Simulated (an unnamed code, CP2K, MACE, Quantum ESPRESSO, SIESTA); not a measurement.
**Si/SiGe (001) superlattice, 14 and 6 atomic planes, on Si (80 atoms): one relaxed cell, several methods**

What does relaxation change in Si/SiGe (001) superlattice, 14 and 6 atomic planes, on Si (80 atoms), and how far do other programs agree with plane waves on the relaxed cell?

These are calculated values.

**1. The structure**

The cell holds 80 atoms (73 Si and 7 Ge), with edges of 7.73, 7.73 and 26.98 Å. Recipe: Diamond or zinc-blende (001) planes, four atoms a plane, in-plane lattice constant that of Si (5.469 Å); 14 planes of Si and 6 of SiGe (0.30 of its Si sites given to Ge at random), plane spacings from the elastic response (2 C12/C11 taken as 0.76); not relaxed, displaced by a Gaussian of 0.015 Å. Lattice constants are starting values near those of PBE. Then the atoms were relaxed with MACE MPA-0 medium in the fixed cell. Then the third cell vector's length and the atoms were relaxed with Quantum ESPRESSO, PBE on a coarser mesh. Edges are those after relaxation.

**2. The relaxation**

QE (plane waves, 45/270 Ry; k-points Γ) took 10 geometry steps and reached its thresholds. It started from the geometry that MACE MPA-0 medium had relaxed.

The job ended after 29 min (4 MPI ranks of Arm Neoverse V1, shared host; peak memory 3.6 GiB; 1.9 h of CPU time).

|  | before | after |
| --- | --- | --- |
| a (Å) | 7.734 | 7.734 |
| b (Å) | 7.734 | 7.734 |
| c (Å) | 27.575 | 26.981 |
| volume (Å³/atom) | 20.619 | 20.175 |
| Si-Si bonds under 2.77 Å | 134 at 2.368 Å | 134 at 2.351 Å |
| Si-Ge bonds under 2.83 Å | 24 at 2.404 Å | 24 at 2.390 Å |
| Ge-Ge bonds under 2.83 Å | 2 at 2.469 Å | 2 at 2.446 Å |

Atoms moved by 0.02 Å r.m.s. and 0.05 Å at most, measured in fractional coordinates of the final cell, with the common shift taken off.

**3. Local order after relaxation**

Density 2.63 g/cm³, 20.17 Å³ an atom.

Pair distribution functions g(r), in bins of 0.1 Å:

| r (Å) | total | Si-Si | Si-Ge | Ge-Ge |
| --- | --- | --- | --- | --- |
| 2.25 | 0.00 | 0.00 | 0.00 | 0.00 |
| 2.35 | 11.10 | 11.60 | 8.91 | 0.00 |
| 2.45 | 0.41 | 0.00 | 1.71 | 17.80 |
| 2.55 | 0.00 | 0.00 | 0.00 | 0.00 |
| 2.65 | 0.00 | 0.00 | 0.00 | 0.00 |
| 2.75 | 0.00 | 0.00 | 0.00 | 0.00 |
| 2.85 | 0.00 | 0.00 | 0.00 | 0.00 |
| 2.95 | 0.00 | 0.00 | 0.00 | 0.00 |
| 3.05 | 0.00 | 0.00 | 0.00 | 0.00 |
| 3.15 | 0.00 | 0.00 | 0.00 | 0.00 |
| 3.25 | 0.00 | 0.00 | 0.00 | 0.00 |
| 3.35 | 0.00 | 0.00 | 0.00 | 0.00 |
| 3.45 | 0.00 | 0.00 | 0.00 | 0.00 |
| 3.55 | 0.00 | 0.00 | 0.00 | 0.00 |
| 3.65 | 0.00 | 0.00 | 0.00 | 0.00 |
| 3.75 | 0.03 | 0.03 | 0.00 | 0.00 |
| 3.85 | 12.20 | 12.60 | 9.47 | 28.10 |
| 3.95 | 0.73 | 0.53 | 1.63 | 3.40 |
| 4.05 | 0.00 | 0.00 | 0.00 | 0.00 |
| 4.15 | 0.00 | 0.00 | 0.00 | 0.00 |
| 4.25 | 0.00 | 0.00 | 0.00 | 0.00 |
| 4.35 | 0.00 | 0.00 | 0.00 | 0.00 |
| 4.45 | 2.59 | 2.85 | 1.14 | 5.24 |
| 4.55 | 6.67 | 6.53 | 6.71 | 20.40 |
| 4.65 | 0.19 | 0.23 | 0.00 | 0.00 |
| 4.75 | 0.00 | 0.00 | 0.00 | 0.00 |
| 4.85 | 0.00 | 0.00 | 0.00 | 0.00 |
| 4.95 | 0.00 | 0.00 | 0.00 | 0.00 |
| 5.05 | 0.00 | 0.00 | 0.00 | 0.00 |
| 5.15 | 0.00 | 0.00 | 0.00 | 0.00 |
| 5.25 | 0.00 | 0.00 | 0.00 | 0.00 |
| 5.35 | 0.74 | 0.85 | 0.17 | 0.00 |
| 5.45 | 2.42 | 2.37 | 2.36 | 8.74 |
| 5.55 | 0.09 | 0.08 | 0.17 | 0.00 |
| 5.65 | 0.00 | 0.00 | 0.00 | 0.00 |
| 5.75 | 0.00 | 0.00 | 0.00 | 0.00 |
| 5.85 | 0.78 | 0.94 | 0.00 | 0.00 |
| 5.95 | 4.41 | 4.35 | 4.48 | 8.91 |
| 6.05 | 0.28 | 0.21 | 0.62 | 0.00 |
| 6.15 | 0.00 | 0.00 | 0.00 | 0.00 |
| 6.25 | 0.00 | 0.00 | 0.00 | 0.00 |
| 6.35 | 0.00 | 0.00 | 0.00 | 0.00 |
| 6.45 | 0.00 | 0.00 | 0.00 | 0.00 |
| 6.55 | 0.33 | 0.37 | 0.12 | 0.00 |

Bonds by pair of elements; cutoffs follow the first minimum of g(r), held within bounds set by covalent radii, and pairs that aren't listed don't count as bonded:

| pair A-B | cutoff (Å) | bonds | mean length (Å) | spread (Å) | shortest (Å) | B about A | A about B |
| --- | --- | --- | --- | --- | --- | --- | --- |
| Si-Si | 2.77 | 134 | 2.35 | 0.005 | 2.33 | 3.67 | 3.67 |
| Si-Ge | 2.83 | 24 | 2.39 | 0.008 | 2.38 | 0.329 | 3.43 |
| Ge-Ge | 2.83 | 2 | 2.45 | 0.003 | 2.44 | 0.571 | 0.571 |

How many atoms have how many bonded neighbours:

| element | mean | 4 |
| --- | --- | --- |
| Ge | 4 | 7 |
| Si | 4 | 73 |

Bond angles, per cent of each kind in bins of 5°:

| angle (°) | Si-Si-Si | Ge-Si-Si | Si-Ge-Si | Ge-Ge-Si |
| --- | --- | --- | --- | --- |
| 105–110 | 66.4 | 85.2 | 63.3 | 100.0 |
| 110–115 | 33.6 | 14.8 | 36.7 | 0.0 |

Bond angles (no mean is given where the spread exceeds 20°):

| angle | count | mean (°) | spread (°) |
| --- | --- | --- | --- |
| Si-Si-Si | 375 | 110 | 0.8 |
| Ge-Si-Si | 54 | 109 | 0.9 |
| Si-Ge-Si | 30 | 110 | 1.1 |
| Ge-Ge-Si | 12 | 109 | 0.8 |
| Ge-Si-Ge | 9 | 108 | 0.9 |

Rings of the network by King's shortest-path rule, up to 12 atoms, one path for each pair of neighbours; H, halogens, alkali and alkaline-earth atoms are left out, and the last column divides by all other atoms, bonded or not:

| ring size (atoms) | rings | per network atom |
| --- | --- | --- |
| 6 | 159 | 1.99 |

Counting bonds as in the table, all Ge atoms have 4 and all Si atoms have 4 bonded neighbours. The Si-Si-Si angle averages 110° with a spread of 0.8°. All rings counted have 6 atoms.

**4. The plane-wave reference**

Quantum ESPRESSO 7.5: Kohn-Sham DFT, PBE, GBRV 1.5 ultrasoft pseudopotentials, plane waves. Its input for the relaxed cell:

```
&control
  calculation = 'scf'
  pseudo_dir = './pseudo'
  outdir = './tmp'
  disk_io = 'none'
  tprnfor = .true.
  tstress = .true.
/
&system
  ibrav = 0
  nat = 80
  ntyp = 2
  ecutwfc = 45
  ecutrho = 270
  occupations = 'smearing'
  smearing = 'fd'
  degauss = 0.000735
/
&electrons
  conv_thr = 1.6e-08
  electron_maxstep = 100
  mixing_beta = 0.7
  mixing_mode = 'plain'
  diagonalization = 'david'
/
ATOMIC_SPECIES
Si 28.085 Si.upf
Ge 72.630 Ge.upf
CELL_PARAMETERS angstrom
7.73433 -0.00000 0.00000
-0.00000 7.73433 0.00000
0.00000 0.00000 26.98086
ATOMIC_POSITIONS crystal
Si 0.99963 0.99853 0.00107
Si 0.25094 0.99891 0.04949
Si 0.24955 0.24945 0.09892
[... 75 atom lines left out ...]
Si 0.99843 0.49627 0.79540
Ge 0.25122 0.49787 0.84645
K_POINTS automatic
3 3 1 0 0 0
```

It took 59 min on 4 MPI ranks of Arm Neoverse V1, shared host; peak memory 9.5 GiB.

**5. All levels at this geometry**

CPU times are from a shared host and are rough.

| level | basis or training data | k-points | own r.m.s. force (meV/Å) | difference from the reference (meV/Å) | pressure (GPa) | Kohn-Sham gap (eV) | CPU time | memory (GiB) |
| --- | --- | --- | --- | --- | --- | --- | --- | --- |
| QE, PBE | plane waves, 45/270 Ry | 3×3×1 | 31 | - | 2.24 | 0.39 | 3.9 h | 9.5 |
| CP2K TZV2P, PBE | TZV2P-UZH, GTH-PBE potentials, 350 Ry | Γ | 17 | 36 | 4.76 | 0.41 | - | - |
| SIESTA DZP, PBE | DZP orbitals, shift 0.01 Ry, mesh 400 Ry | 3×3×1 | 41 | 41 | 2.81 | 0.37 | - | - |

The gap is the spacing of the highest filled and lowest empty Kohn-Sham level on the mesh; a dash marks partly filled levels, a spacing under 0.15 eV or a method without such levels.

**6. What came out**

Relaxation changes the volume by -2.2 % and moves atoms by up to 0.05 Å; the edges change unevenly, by +0.0, +0.0 and -2.2 %. The reference finds an r.m.s. force of 31 meV/Å there and a pressure of 2.24 GPa, on a denser mesh than the relaxation's. Forces differ from the reference's by 36 meV/Å (CP2K TZV2P, PBE) and 41 meV/Å (SIESTA DZP, PBE).

Pressures lie +0.6 GPa (SIESTA DZP, PBE) and +2.5 GPa (CP2K TZV2P, PBE) from the reference's. The highest filled and lowest empty levels lie 0.39 eV apart in the reference, against 0.37 eV in SIESTA DZP, PBE and 0.41 eV in CP2K TZV2P, PBE. Counting bonds as in the table, all Ge atoms have 4 and all Si atoms have 4 bonded neighbours.

Caveats: Gaps are read on the mesh, which holds the band edges only if they fold onto it, and semilocal functionals tend to put them under measured ones. The DFT levels don't share one k-mesh. The DFT levels differ in spin treatment or smearing. The plane-wave runs aren't exact: their cutoffs and mesh weren't converged further here. SIESTA's automatically made basis is far from complete, and its potentials were converted by us (checked for H, C, O, Si, Ge and Ca alone). Spin–orbit coupling is left out.

[Logs are printed without paths, hosts, clocks, repeated set-up lines and the standing remarks that a program may print on its own settings, such as how far it seeks lower states.]

[Hosts, paths, dates, database ids (printed as entryN), source tags and the programs' standing remarks are cut or masked in the printed files.]
